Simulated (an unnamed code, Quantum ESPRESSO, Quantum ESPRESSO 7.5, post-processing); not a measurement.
## Basis and cost in pwcond: vacuum gap of 4.5 Å between two Li(100) faces

How small a basis still gives the transmission? The junction: vacuum gap of 4.5 Å between two Li(100) faces.

Program: Quantum ESPRESSO 7.5. Level of theory: plane-wave DFT, PBE, GBRV ultrasoft pseudopotentials (cross-check by the unnamed code with PAW datasets). Results are calculated unless marked as measured.

**1. The starting structure**

The cell holds 16 atoms: 16 Li. Its edges and angles: a = 3.440 Å, b = 3.440 Å, c = 30.300 Å, α = 90.0°, β = 90.0°, γ = 90.0°. It derives from Li. Regions: left lead, 8 atoms (8 Li); right lead, 8 atoms (8 Li). The structure is stacked along c, and the current runs across the ab planes.

**2. Self-consistent run**

One periodic cell holds a stretch of lead, the junction and more lead; the atoms stay as built.

Contents of scf.in:

```
&control
  prefix = 'scf'
  outdir = './out'
  pseudo_dir = './pseudo'
  calculation = 'scf'
  tprnfor = .true.
/
&system
  ibrav = 0
  nat = 16
  ntyp = 1
  ecutwfc = 40
  ecutrho = 200
  occupations = 'smearing'
  smearing = 'mv'
  degauss = 0.01
/
&electrons
  conv_thr = 1e-07
  mixing_beta = 0.25
  electron_maxstep = 120
  mixing_mode = 'local-TF'
/
ATOMIC_SPECIES
  Li  6.9400  li_pbe_v1.4.uspp.F.UPF
CELL_PARAMETERS angstrom
  3.44000000000000 0.00000000000000 0.00000000000000
  0.00000000000000 3.44000000000000 0.00000000000000
  0.00000000000000 0.00000000000000 30.30000000000000
ATOMIC_POSITIONS crystal
  Li  0.000000000000 0.000000000000 0.000000000000
  Li  0.500000000000 0.500000000000 0.056765676568
  Li  0.000000000000 0.000000000000 0.113531353135
  Li  0.500000000000 0.500000000000 0.170297029703
  Li  0.000000000000 0.000000000000 0.227062706271
  Li  0.500000000000 0.500000000000 0.283828382838
  Li  0.000000000000 0.000000000000 0.340594059406
  Li  0.500000000000 0.500000000000 0.397359735974
  Li  0.000000000000 0.000000000000 0.545874587459
  Li  0.500000000000 0.500000000000 0.602640264026
  Li  0.000000000000 0.000000000000 0.659405940594
  Li  0.500000000000 0.500000000000 0.716171617162
  Li  0.000000000000 0.000000000000 0.772937293729
  Li  0.500000000000 0.500000000000 0.829702970297
  Li  0.000000000000 0.000000000000 0.886468646865
  Li  0.500000000000 0.500000000000 0.943234323432
K_POINTS automatic
  7 7 1 0 0 0
```

The run is started by

```console
$ OMP_NUM_THREADS=1 mpirun -n 4 pw.x -nk 2 -in scf.in > scf.out
```

The runs that follow: the same in the unnamed code; transmission with pwcond.x: ewind 6 Ry, epsproj 1e-07, nz1 11; the open system: ewind 4 Ry, epsproj 1e-05, nz1 7; the open system: ewind 4 Ry, epsproj 1e-05, nz1 3; transmission with pwcond.x: ewind 4 Ry, epsproj 1e-05, nz1 1; the open system: ewind 4 Ry, epsproj 0.001, nz1 7; transmission with pwcond.x: ewind 2 Ry, epsproj 1e-05, nz1 7; transmission with pwcond.x: ewind 1 Ry, epsproj 0.001, nz1 5; transmission with pwcond.x: ewind 1 Ry, epsproj 1e-05, nz1 7; transmission with pwcond.x: ewind 0.5 Ry, epsproj 0.01, nz1 3; all levels side by side. Settings of the main run: cutoff 40 Ry, smearing, Marzari-Vanderbilt smearing, smearing width 0.01 Ry, SCF threshold 1.00e-7 Ry, gbrv-pbe-1.5 potentials, 7×7×1 k-mesh, mpi ranks 4, pools 2, omp threads 1.

What does the calculation give for the transmission at the Fermi level, largest basis; and transmission at the Fermi level by the unnamed code?

The largest basis gives T = 0.344 at the Fermi level; ewind 0.5, epsproj 0.01, nz1 3 keeps the r.m.s. error of the curve under 2 % of that value at the least cost among the runs without a fault. The farthest setting is ewind 0.5, epsproj 0.01, nz1 3, 0.0065 away in r.m.s. transmission. The geometry is as built and the leads are short. Times come from a shared host.

```
transmission at the Fermi level, largest basis : 0.344
transmission at the Fermi level by unnamed     : 0.344
```

Wall times in the study that this comes from, which may hold more runs than are used here (PBE, Li, 16 atoms), on shared hosts:

| program | run | k-mesh | cutoff | hardware | runs | wall time |
| --- | --- | --- | --- | --- | --- | --- |
| unnamed code | SCF and transmission | 7×7×1 | 420 eV | 4 threads of Arm Neoverse V1 | 1 | 14 s |

Each time is that of one step. Some steps read the files of earlier runs, which need not all be listed here.

[Logs are printed without paths, hosts, clocks, repeated set-up lines and the standing remarks that a program may print on its own settings, such as how far it seeks lower states.]

[Hosts, paths, dates, database ids (printed as entryN), source tags and the programs' standing remarks are cut or masked in the printed files.]

[Maps of the electrostatic potential energy from the unnamed code leave out the sawtooth potential of an applied field or a dipole correction, so their vacuum need not be flat; planar profiles and work functions include it.]
